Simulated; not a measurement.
# Superlattices: InGa5As5P, InGa2As2P, In2GaAsP2 and In5GaAsP5 by DFT and G0W0, part 3 of 4

Aim: follow the gap through superlattices (InGa5As5P, InGa2As2P, In2GaAsP2 and In5GaAsP5).

PBEsol, HSE06 and G0W0, plane waves, PAW. Known limits of the many-body steps: not at the basis limit; mesh may overstate the screening; screening runs away on this mesh; no spin-orbit coupling; coarse k mesh.

So far. Step 8 (InGa2As2P, (InP)2(GaAs)4 along [001]: HSE06): The gap stands +0.92 eV against PBEsol. Step 9 (InGa2As2P, (InP)2(GaAs)4 along [001]: PBEsol+SOC): The gap stands −0.06 eV against PBEsol.

## Step 10: In2GaAsP2, (InP)4(GaAs)2 along [001]: PBEsol

This step: DFT, PBEsol, plane waves, PAW; PAW set soft_1.

input.yaml reads:

```yaml
crystal:
  lattice:
    - [4.1050956851, 0.0, 0.0]
    - [0.0, 4.0979990123, 0.0]
    - [0.0, 0.0, 17.4471179195]
  atoms:
    - { symbol: In, position: [0.0, 0.0, 0.0432998252] }
    - { symbol: P, position: [0.5, 0.0, 0.1285604049] }
    - { symbol: In, position: [0.5, 0.5, 0.214242971] }
    - { symbol: P, position: [0.0, 0.5, 0.2995325205] }
    - { symbol: In, position: [0.0, 0.0, 0.3850873542] }
    - { symbol: P, position: [0.5, 0.0, 0.4703928328] }
    - { symbol: In, position: [0.5, 0.5, 0.5558772797] }
    - { symbol: P, position: [0.0, 0.5, 0.6418374433] }
    - { symbol: Ga, position: [0.0, 0.0, 0.7146634203] }
    - { symbol: As, position: [0.5, 0.0, 0.7936238232] }
    - { symbol: Ga, position: [0.5, 0.5, 0.8728798871] }
    - { symbol: As, position: [0.0, 0.5, 0.951137708] }
kpoints:
  mp_grid: { grid: [6, 6, 2] }
  band_path:
    path:
      - [[0.0, 0.0, 0.0], [0.5, 0.0, 0.0], [0.5, 0.5, 0.0], [0.0, 0.5, 0.0], [0.0, 0.0, 0.0], [0.0, 0.0, 0.5], [0.5, 0.0, 0.5], [0.5, 0.5, 0.5], [0.0, 0.5, 0.5], [0.0, 0.0, 0.5]]
      - [[0.5, 0.0, 0.0], [0.5, 0.0, 0.5]]
      - [[0.0, 0.5, 0.0], [0.0, 0.5, 0.5]]
      - [[0.5, 0.5, 0.0], [0.5, 0.5, 0.5]]
    npoints: 10
hamiltonian:
  xc: pbesol
  pseudopotentials: { kind: paw, paw: { folder: soft_1 }, xc_functional: pbe }
scf:
  occupations: { method: fermi_dirac, width: 0.02 }
  n_extra_bands: 8
output:
  eigenvalues: true
  write_density: true
  write_potential: true
  elf: true
  volumetric_format: npy
```

Run with:

```
$ dft run input.yaml --threads 3 --pin off --max-ram 92160MiB --backend cuda --events-out ev --progress --plain --runs-dir out --devices 1 --max-vram 13GiB
```

Numbers of over 12 decimals in the logs are rounded to 6 here.

What it wrote:

```text
[...]
GPUs: using 1 of 1 available (devices: 1).
[...]
GPU FFT provider: cuFFT
GPU libraries: cuBLAS 13.8.2, cuFFT 12.4.0, cuSOLVER 12.3.4
Crystal: 12 atoms, lattice volume = 293.507 Å³
Basis set: ecut = 420 eV, 5739 PW (Γ)
Bands: 72, of which v1, the nominal top of the filled ones, is band 64 counted from 1 (63 counted from 0)
Symmetry: 4 space group operations
[...]
k-points: 32 of 72
[...]
--- Band table (eV; the first three rows and the last of 32) ---
  k-point 0: bands = [... 60 lower, 6.4103, 7.0808, 7.1321, 7.2255, 7.5884, 8.5052, 8.6583, 8.9662, ... 4 higher]
  k-point 1: bands = [... 60 lower, 6.7176, 6.7638, 6.9280, 7.0918, 8.3327, 8.5777, 8.7250, 8.8016, ... 4 higher]
  k-point 2: bands = [... 60 lower, 6.3432, 6.4005, 6.6201, 7.0235, 8.7906, 8.9234, 9.1416, 9.3517, ... 4 higher]
  k-point 31: bands = [... 60 lower, 4.5254, 4.5698, 4.5731, 4.5755, 9.0287, 9.0883, 9.1866, 9.2277, ... 4 higher]
[key lines of the parts left out:]
SCF converged after 11 iterations
Free energy (F): -42177.344059 eV
Fermi energy:    7.407263 eV
```

Wall time 16 s (1 × NVIDIA H100 80GB HBM3 (shared by 6 runs) with 3 threads of AMD EPYC 7R13 (Zen 3), shared host); peak memory 1.2 GiB; 21 s of CPU time.

Numbers from this step:

```
gap                  : 0.3629 eV
valence top at       : Γ
conduction bottom at : Γ
least direct gap     : 0.3629 eV
```

The gap is direct, at Γ.

The electronic bands at the labelled points (eV, zero at the top of the highest nominally filled band):

```
    point  band 61  band 62  band 63  band 64  band 65  band 66  band 67  band 68
        Γ    -0.82    -0.14    -0.09     0.00     0.36     1.28     1.43     1.74
  halfway    -0.84    -0.79    -0.76    -0.21     1.38     1.56     1.92     2.08
        X    -1.10    -1.09    -1.08    -0.62     1.33     1.49     1.78     1.80
  halfway    -1.93    -1.91    -1.81    -1.73     2.29     2.34     2.44     2.48
        S    -2.54    -2.53    -2.52    -2.52     1.43     1.44     1.87     1.87
  halfway    -1.94    -1.91    -1.81    -1.76     2.29     2.30     2.45     2.48
        Y    -1.15    -1.11    -1.10    -1.09     1.44     1.47     1.76     1.79
  halfway    -0.87    -0.86    -0.74    -0.35     1.42     1.60     1.95     2.11
        Γ    -0.82    -0.14    -0.09     0.00     0.36     1.28     1.43     1.74
  halfway    -0.65    -0.58    -0.16    -0.06     0.78     1.29     1.42     1.78
        Z    -0.51    -0.46    -0.30    -0.13     1.11     1.35     1.50     1.58
  halfway    -0.93    -0.78    -0.62    -0.25     1.42     1.67     1.85     2.22
        U    -1.10    -1.09    -1.07    -0.62     1.01     1.09     2.14     2.31
  halfway    -2.07    -1.97    -1.81    -1.76     2.14     2.21     2.26     2.34
        R    -2.70    -2.66    -2.65    -2.65     1.80     1.86     1.96     2.00
  halfway    -2.08    -2.06    -1.82    -1.78     2.15     2.15     2.30     2.32
        T    -1.11    -1.11    -1.10    -1.08     1.06     1.06     2.28     2.30
  halfway    -0.93    -0.75    -0.57    -0.47     1.48     1.73     1.87     2.20
        Z    -0.51    -0.46    -0.30    -0.13     1.11     1.35     1.50     1.58
jump to X    -1.10    -1.09    -1.08    -0.62     1.33     1.49     1.78     1.80
  halfway    -1.10    -1.09    -1.07    -0.62     1.14     1.24     1.99     2.07
        U    -1.10    -1.09    -1.07    -0.62     1.01     1.09     2.14     2.31
jump to Y    -1.15    -1.11    -1.10    -1.09     1.44     1.47     1.76     1.79
  halfway    -1.15    -1.11    -1.10    -1.08     1.21     1.22     2.05     2.06
        T    -1.11    -1.11    -1.10    -1.08     1.06     1.06     2.28     2.30
jump to S    -2.54    -2.53    -2.52    -2.52     1.43     1.44     1.87     1.87
```

The cell holds 12 atoms: 4 In, 4 P, 2 Ga and 2 As. Its edges and angles: a = 4.105 Å, b = 4.098 Å, c = 17.447 Å, α = 90.0°, β = 90.0°, γ = 90.0°. It derives from InP. Regions: InP, 8 atoms (4 In and 4 P); GaAs, 4 atoms (2 Ga and 2 As). The structure's axis is c.

The structure was relaxed with PBEsol.

## Step 11: In2GaAsP2, (InP)4(GaAs)2 along [001]: G0W0

This step: G0W0 on PBEsol, plane waves, PAW; PAW set soft_1.

input.yaml, the sections that differ from step 10:

```yaml
kpoints:
  mp_grid: { grid: [4, 4, 2] }
scf:
  occupations: { method: fixed }
gw:
  n_empty_bands: 1224
  ecut_chi: 150.0
  qp_bands: [v4, c4]
  qp_kpoints: band_edges
  screening: { model: contour_deformation }
# crystal, hamiltonian: as in step 10
# output: removed
```

What it wrote:

```text
GPUs: using 1 of 1 available (devices: 1).
[...]
GPU FFT provider: cuFFT
GPU libraries: cuBLAS 13.8.2, cuFFT 12.4.0, cuSOLVER 12.3.4
Crystal: 12 atoms, lattice volume = 293.507 Å³
Basis set: ecut = 420 eV, 5739 PW (Γ)
Bands: 77, of which v1, the nominal top of the filled ones, is band 64 counted from 1 (63 counted from 0)
Symmetry: 4 space group operations
[...]
k-points: 18 of 32
[...]
0    68      8.9681    -6.8627    -3.9036   -10.7958  0.7580     8.9977     8.9976  root
[...]
17    65      9.0321    -6.9325    -3.7991   -10.7357  0.7584     9.0364     9.0364  root
    17    66      9.0918    -6.9344    -3.8313   -10.7737  0.7573     9.0999     9.0999  root
    17    67      9.1918    -6.8619    -3.8306   -10.6896  0.7580     9.1889     9.1889  root
    17    68      9.2324    -6.8701    -3.8553   -10.7262  0.7574     9.2331     9.2331  root
[key lines of the parts left out:]
SCF converged after 11 iterations
Free energy (F): -42177.116837 eV
Fermi energy:    7.241815 eV
```

Wall time 4.1 min (1 × NVIDIA H100 80GB HBM3 (shared by 6 runs) with 3 threads); peak memory 7.9 GiB; 7.7 min of CPU time.

This step gave:

```
bands summed                                 : 1288
RPA ε∞ on this mesh (eigenvalues)            : 38.84, 55.09, 86.84
plane waves in the screening matrix          : 1195
G0W0 gap on the mesh                         : 0.9517 eV
k of the valence top                         : 0, 0, 0
k of the conduction bottom                   : 0, 0, 0
starting gap on the mesh                     : 0.3548 eV
least direct G0W0 gap on the computed points : 0.9517 eV
```

The gap on the mesh goes from 0.35 eV to 0.95 eV, a correction of +0.60 eV. Between the two edge states, bare exchange in place of the xc potential would open the gap by 5.24 eV, and correlation takes back 4.65 eV.

## Step 12: In2GaAsP2, (InP)4(GaAs)2 along [001]: HSE06

This step: DFT, HSE06, plane waves, PAW; PAW set soft_1.

Changes to input.yaml since step 11:

```diff
@@ -20,12 +20,24 @@
   mp_grid: { grid: [4, 4, 2] }
+  band_path:
+    path:
+      - [0.0, 0.0, 0.0]
+      - [0.5, 0.0, 0.0]
+      - [0.5, 0.5, 0.0]
+      - [0.0, 0.5, 0.0]
+      - [0.0, 0.0, 0.5]
+      - [0.5, 0.0, 0.5]
+      - [0.5, 0.5, 0.5]
+      - [0.0, 0.5, 0.5]
+    npoints: 1
 hamiltonian:
-  xc: pbesol
-  pseudopotentials: { kind: paw, paw: { folder: soft_1 }, xc_functional: pbe }
+  xc: hse06
+  pseudopotentials: { kind: paw, paw: { folder: soft_1 } }
 scf:
   occupations: { method: fixed }
-gw:
-  n_empty_bands: 1224
-  ecut_chi: 150.0
-  qp_bands: [v4, c4]
-  qp_kpoints: band_edges
-  screening: { model: contour_deformation }
+  n_extra_bands: 8
+output:
+  eigenvalues: true
+  write_density: true
+  write_potential: true
+  elf: true
+  volumetric_format: npy
```

What it wrote:

```text
[...]
GPUs: using 1 of 1 available (devices: 1).
[...]
GPU FFT provider: cuFFT
GPU libraries: cuBLAS 13.8.2, cuFFT 12.4.0, cuSOLVER 12.3.4
Crystal: 12 atoms, lattice volume = 293.507 Å³
Basis set: ecut = 420 eV, 5739 PW (Γ)
Bands: 72, of which v1, the nominal top of the filled ones, is band 64 counted from 1 (63 counted from 0)
Symmetry: 4 space group operations
[...]
k-points: 18 of 32
[...]
E sigma→0 (E₀):  -42717.251228 eV
Fermi energy:    6.941163 eV
[...]
--- Band table (eV; the first three rows and the last of 18) ---
  k-point 0: bands = [... 60 lower, 6.0630, 6.8059, 6.8315, 6.9412, 8.1924, 8.9689, 9.1327, 9.4238, ... 4 higher]
  k-point 1: bands = [... 60 lower, 6.3811, 6.4360, 6.6262, 6.8125, 8.8163, 9.0374, 9.1981, 9.2899, ... 4 higher]
  k-point 2: bands = [... 60 lower, 5.9985, 6.0433, 6.1920, 6.5512, 9.1990, 9.3748, 9.6895, 9.9219, ... 4 higher]
  k-point 17: bands = [... 60 lower, 4.0478, 4.0916, 4.0955, 4.1121, 9.4611, 9.5294, 9.6287, 9.6759, ... 4 higher]
[key lines of the parts left out:]
Free energy (F): -42717.251228 eV
```

Run time: 83 s. Hardware: 1 × NVIDIA H100 80GB HBM3 (shared by 6 runs) with 3 threads; peak memory 2 GiB.

This step gave:

| Property | Result |
| --- | --- |
| gap | 1.251 eV |
| valence top at | Γ |
| conduction bottom at | Γ |
| least direct gap | 1.251 eV |

The gap stands +0.89 eV against PBEsol.

## Step 13: In2GaAsP2, (InP)4(GaAs)2 along [001]: PBEsol+SOC

This step: DFT, PBEsol with spin-orbit coupling, plane waves, PAW; PAW set soft_1.

Changes to input.yaml since step 12:

```diff
@@ -19,3 +19,3 @@
 kpoints:
-  mp_grid: { grid: [4, 4, 2] }
+  mp_grid: { grid: [6, 6, 2] }
   band_path:
@@ -32,12 +32,11 @@
 hamiltonian:
-  xc: hse06
-  pseudopotentials: { kind: paw, paw: { folder: soft_1 } }
+  xc: pbesol
+  pseudopotentials: { kind: paw_fr, paw: { folder: soft_1 }, xc_functional: pbe }
 scf:
-  occupations: { method: fixed }
-  n_extra_bands: 8
+  occupations: { method: fermi_dirac, width: 0.02 }
+  n_extra_bands: 16
+magnetization:
+  noncollinear: true
+  spin_orbit: true
 output:
   eigenvalues: true
-  write_density: true
-  write_potential: true
-  elf: true
-  volumetric_format: npy
```

What it wrote:

```text
[...]
GPUs: using 1 of 1 available (devices: 1).
[...]
GPU FFT provider: cuFFT
GPU libraries: cuBLAS 13.8.2, cuFFT 12.4.0, cuSOLVER 12.3.4
Crystal: 12 atoms, lattice volume = 293.507 Å³
Basis set: ecut = 420 eV, 5739 PW (Γ)
Bands: 144, of which v1, the nominal top of the filled ones, is band 128 counted from 1 (127 counted from 0)
[...]
k-point 0: bands = [... 124 lower, 7.1652, 7.1652, 7.2642, 7.2642, 7.5894, 7.5894, 8.5040, 8.5040, ... 12 higher]
  k-point 1: bands = [... 124 lower, 6.9263, 6.9263, 7.1023, 7.1023, 8.3312, 8.3312, 8.5775, 8.5775, ... 12 higher]
  k-point 2: bands = [... 124 lower, 6.5818, 6.6481, 7.0202, 7.0369, 8.7801, 8.7962, 8.9191, 8.9239, ... 12 higher]
  k-point 31: bands = [... 124 lower, 4.5806, 4.5806, 4.5917, 4.5917, 9.0212, 9.0212, 9.0907, 9.0907, ... 12 higher]
[key lines of the parts left out:]
SCF converged after 19 iterations
Magnetization: |M| = 0.0000 μB,  M = (+0.0000, +0.0000, +0.0000) μB
Free energy (F): -42185.259488 eV
Fermi energy:    7.426923 eV
```

Elapsed: 29 s, on 1 × NVIDIA H100 80GB HBM3 (shared by 6 runs) with 3 threads; peak memory 1.3 GiB; 52 s of CPU time.

This step gave:

| Quantity | Value |
| --- | --- |
| gap | 0.3252 eV |
| valence top at | Γ |
| conduction bottom at | Γ |
| least direct gap | 0.3252 eV |

The gap stands −0.04 eV against PBEsol.

## Step 14: In5GaAsP5, (InP)5(GaAs)1 along [001]: PBEsol

This step: DFT, PBEsol, plane waves, PAW; PAW set soft_1.

input.yaml reads:

```yaml
crystal:
  lattice:
    - [4.1332598782, 0.0, 0.0]
    - [0.0, 4.1253048562, 0.0]
    - [0.0, 0.0, 17.5367592594]
  atoms:
    - { symbol: In, position: [0.0, 0.0, 0.0409443277] }
    - { symbol: P, position: [0.5, 0.0, 0.1251862792] }
    - { symbol: In, position: [0.5, 0.5, 0.2098120849] }
    - { symbol: P, position: [0.0, 0.5, 0.2940255058] }
    - { symbol: In, position: [0.0, 0.0, 0.378538387] }
    - { symbol: P, position: [0.5, 0.0, 0.4627472475] }
    - { symbol: In, position: [0.5, 0.5, 0.5472457918] }
    - { symbol: P, position: [0.0, 0.5, 0.6314348115] }
    - { symbol: In, position: [0.0, 0.0, 0.7158660317] }
    - { symbol: P, position: [0.5, 0.0, 0.8007035066] }
    - { symbol: Ga, position: [0.5, 0.5, 0.8727902691] }
    - { symbol: As, position: [0.0, 0.5, 0.9499982473] }
kpoints:
  mp_grid: { grid: [6, 6, 2] }
  band_path:
    path:
      - [[0.0, 0.0, 0.0], [0.5, 0.0, 0.0], [0.5, 0.5, 0.0], [0.0, 0.5, 0.0], [0.0, 0.0, 0.0], [0.0, 0.0, 0.5], [0.5, 0.0, 0.5], [0.5, 0.5, 0.5], [0.0, 0.5, 0.5], [0.0, 0.0, 0.5]]
      - [[0.5, 0.0, 0.0], [0.5, 0.0, 0.5]]
      - [[0.0, 0.5, 0.0], [0.0, 0.5, 0.5]]
      - [[0.5, 0.5, 0.0], [0.5, 0.5, 0.5]]
    npoints: 10
hamiltonian:
  xc: pbesol
  pseudopotentials: { kind: paw, paw: { folder: soft_1 }, xc_functional: pbe }
scf:
  occupations: { method: fermi_dirac, width: 0.02 }
  n_extra_bands: 8
output:
  eigenvalues: true
  write_density: true
  write_potential: true
  elf: true
  volumetric_format: npy
```

What it wrote:

```text
[...]
GPUs: using 1 of 1 available (devices: 1).
[...]
GPU FFT provider: cuFFT
GPU libraries: cuBLAS 13.8.2, cuFFT 12.4.0, cuSOLVER 12.3.4
Crystal: 12 atoms, lattice volume = 299.019 Å³
Basis set: ecut = 420 eV, 5803 PW (Γ)
Bands: 67, of which v1, the nominal top of the filled ones, is band 59 counted from 1 (58 counted from 0)
Symmetry: 4 space group operations
[...]
k-points: 32 of 72
[...]
--- Band table (eV; the first three rows and the last of 32) ---
  k-point 0: bands = [... 55 lower, 6.3041, 6.9289, 6.9715, 7.0383, 7.4660, 8.5103, 8.6429, 8.8408, ... 4 higher]
  k-point 1: bands = [... 55 lower, 6.6495, 6.6556, 6.7507, 6.8721, 8.2586, 8.4286, 8.6773, 8.7079, ... 4 higher]
  k-point 2: bands = [... 55 lower, 6.2141, 6.2990, 6.4404, 6.8667, 8.6461, 8.8626, 9.0428, 9.2019, ... 4 higher]
  k-point 31: bands = [... 55 lower, 4.3937, 4.4082, 4.4880, 4.5380, 8.8912, 8.9939, 9.0319, 9.1716, ... 4 higher]
[key lines of the parts left out:]
SCF converged after 11 iterations
Free energy (F): -39886.423253 eV
Fermi energy:    7.252732 eV
```

It took 13 s on 1 × NVIDIA H100 80GB HBM3 (shared by 6 runs) with 3 threads; peak memory 1.2 GiB.

Numbers from this step:

* gap: 0.4278 eV
* valence top at: Γ
* conduction bottom at: Γ
* least direct gap: 0.4278 eV

The gap is direct, at Γ.

The electronic bands at the labelled points (eV, zero at the top of the highest nominally filled band):

```
    point  band 56  band 57  band 58  band 59  band 60  band 61  band 62  band 63
        Γ    -0.73    -0.11    -0.07     0.00     0.43     1.47     1.60     1.80
  halfway    -0.77    -0.75    -0.67    -0.22     1.40     1.72     1.96     2.30
        X    -1.07    -1.05    -1.05    -0.60     1.32     1.79     1.84     1.86
  halfway    -1.84    -1.79    -1.75    -1.66     2.40     2.47     2.52     2.53
        S    -2.49    -2.48    -2.40    -2.37     1.45     1.60     1.95     2.06
  halfway    -1.82    -1.82    -1.73    -1.71     2.40     2.44     2.50     2.55
        Y    -1.09    -1.07    -1.06    -1.05     1.44     1.78     1.80     1.84
  halfway    -0.81    -0.80    -0.70    -0.32     1.48     1.74     2.02     2.20
        Γ    -0.73    -0.11    -0.07     0.00     0.43     1.47     1.60     1.80
  halfway    -0.56    -0.52    -0.14    -0.06     0.82     1.46     1.60     1.81
        Z    -0.39    -0.38    -0.29    -0.17     1.22     1.39     1.64     1.67
  halfway    -0.84    -0.75    -0.51    -0.28     1.43     1.75     2.08     2.31
        U    -1.05    -1.05    -1.04    -0.60     1.05     1.32     2.09     2.57
  halfway    -1.98    -1.86    -1.74    -1.69     2.22     2.30     2.37     2.41
        R    -2.64    -2.63    -2.55    -2.50     1.85     1.96     1.99     2.13
  halfway    -1.97    -1.94    -1.73    -1.73     2.22     2.27     2.35     2.45
        T    -1.06    -1.06    -1.05    -1.05     1.08     1.31     2.25     2.56
  halfway    -0.84    -0.73    -0.50    -0.45     1.55     1.77     2.08     2.27
        Z    -0.39    -0.38    -0.29    -0.17     1.22     1.39     1.64     1.67
jump to X    -1.07    -1.05    -1.05    -0.60     1.32     1.79     1.84     1.86
  halfway    -1.07    -1.05    -1.05    -0.60     1.17     1.47     1.96     2.29
        U    -1.05    -1.05    -1.04    -0.60     1.05     1.32     2.09     2.57
jump to Y    -1.09    -1.07    -1.06    -1.05     1.44     1.78     1.80     1.84
  halfway    -1.09    -1.08    -1.06    -1.05     1.22     1.46     2.03     2.24
        T    -1.06    -1.06    -1.05    -1.05     1.08     1.31     2.25     2.56
jump to S    -2.49    -2.48    -2.40    -2.37     1.45     1.60     1.95     2.06
```

The cell holds 12 atoms: 5 In, 5 P, 1 Ga and 1 As. Its edges and angles: a = 4.133 Å, b = 4.125 Å, c = 17.537 Å, α = 90.0°, β = 90.0°, γ = 90.0°. It derives from InP. Regions: InP, 10 atoms (5 In and 5 P); GaAs, 2 atoms (1 Ga and 1 As). The structure's axis is c.

The structure was relaxed with PBEsol.

## Step 15: In5GaAsP5, (InP)5(GaAs)1 along [001]: G0W0

This step: G0W0 on PBEsol, plane waves, PAW; PAW set soft_1.

input.yaml, the sections that differ from step 14:

```yaml
kpoints:
  mp_grid: { grid: [4, 4, 2] }
scf:
  occupations: { method: fixed }
gw:
  n_empty_bands: 1247
  ecut_chi: 150.0
  qp_bands: [v4, c4]
  qp_kpoints: band_edges
  screening: { model: contour_deformation }
# crystal, hamiltonian: as in step 14
# output: removed
```

What it wrote:

```text
GPUs: using 1 of 1 available (devices: 1).
[...]
GPU FFT provider: cuFFT
GPU libraries: cuBLAS 13.8.2, cuFFT 12.4.0, cuSOLVER 12.3.4
Crystal: 12 atoms, lattice volume = 299.019 Å³
Basis set: ecut = 420 eV, 5803 PW (Γ)
Bands: 71, of which v1, the nominal top of the filled ones, is band 59 counted from 1 (58 counted from 0)
Symmetry: 4 space group operations
[...]
k-points: 18 of 32
[...]
0    63      8.8441    -6.7994    -3.9072   -10.7485  0.7589     8.8861     8.8860  root
[...]
17    60      8.8974    -6.9427    -3.7899   -10.7487  0.7595     8.9136     8.9136  root
    17    61      8.9961    -6.8039    -3.8146   -10.6244  0.7590     9.0020     9.0020  root
    17    62      9.0347    -6.8582    -3.8213   -10.6871  0.7588     9.0422     9.0422  root
    17    63      9.1772    -6.7435    -3.8464   -10.5868  0.7587     9.1741     9.1741  root
[key lines of the parts left out:]
SCF converged after 11 iterations
Free energy (F): -39886.211975 eV
Fermi energy:    7.053670 eV
```

Elapsed: 2.7 min, on 1 × NVIDIA H100 80GB HBM3 (shared by 6 runs) with 3 threads; peak memory 8.1 GiB; 4.7 min of CPU time.

This step gave:

| Item | Value |
| --- | --- |
| bands summed | 1306 |
| RPA ε∞ on this mesh (eigenvalues) | 32.55, 43.52, 56.33 |
| plane waves in the screening matrix | 1215 |
| G0W0 gap on the mesh | 0.9947 eV |
| k of the valence top | 0, 0, 0 |
| k of the conduction bottom | 0, 0, 0 |
| starting gap on the mesh | 0.4206 eV |
| least direct G0W0 gap on the computed points | 0.9947 eV |

The gap on the mesh goes from 0.42 eV to 0.99 eV, a correction of +0.57 eV. Between the two edge states, bare exchange in place of the xc potential would open the gap by 5.24 eV, and correlation takes back 4.67 eV.

(Continued in part 4 of 4.)

[Paths, hosts, dates, memory and timing lines, banners, echoed tables and standing remarks are left out of the program output.]

[Logs are printed without paths, hosts, clocks, repeated set-up lines and the standing remarks that a program may print on its own settings, such as how far it seeks lower states.]

[Runs of the session that timed out or met a known fault of the program may be left out.]

[Cells called generated may have been cut or substituted from an entry of the Crystallography Open Database or the Materials Project.]

[Hosts, paths, dates, database ids (printed as entryN), source tags and the programs' standing remarks are cut or masked in the printed files.]
